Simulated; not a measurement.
```cif
data_na2rhn2
_symmetry_space_group_name_H-M 'P-3m1'
_symmetry_Int_Tables_number 164
_cell_length_a 4.7689
_cell_length_b 4.7689
_cell_length_c 4.9585
_cell_angle_alpha 90.000
_cell_angle_beta 90.000
_cell_angle_gamma 120.000
_cell_volume 97.66
loop_
_atom_site_label
_atom_site_type_symbol
_atom_site_symmetry_multiplicity
_atom_site_Wyckoff_symbol
_atom_site_fract_x
_atom_site_fract_y
_atom_site_fract_z
_atom_site_occupancy
Rh1 Rh 1 a 0.00000 0.00000 0.00000 1
Na1 Na 2 d 0.66667 0.33333 0.21167 1
N1 N 2 c 0.00000 0.00000 0.37822 1
_calc_subject 'Na2RhN2, from a guessed structure to a relaxed one'
_calc_method 'DFT, PBE, plane-wave PAW, files of the set soft_1, scalar-relativistic, no spin, cell and ions relaxed at zero pressure; PAW set soft_1 (and 1 further level or step)'
_calc_program 'unnamed code'
_calc_settings_of_one_run 'cutoff 420 eV, 7×7×5 k-mesh, Fermi-Dirac occupations, smearing width 0.05 eV, PAW set soft 1'
_calc_cost '2 runs, 19 s in all on 4 threads of Arm Neoverse V2, shared host (the runs of this entry)'
_calc_notes 'This run has no spin polarisation although its electron count is odd. Bands cross the Fermi level, so it is a metal or semimetal at this level. The electron count is odd, which forces that without spin polarisation or a larger cell. The runs have no spin, and magnetism wasn’t tested.'
_calc_space_group_relaxed 'P-3m1'
_calc_conventional_cell 'a = 4.769, b = 4.769, c = 4.959 Å; α = 90.0°, β = 90.0°, γ = 120.0°'
_calc_volume_per_atom '19.53 Å³ (guess 17.71)'
```

[Logs are printed without paths, hosts, clocks, repeated set-up lines and the standing remarks that a program may print on its own settings, such as how far it seeks lower states.]

[Hosts, paths, dates, database ids (printed as entryN), source tags and the programs' standing remarks are cut or masked in the printed files.]
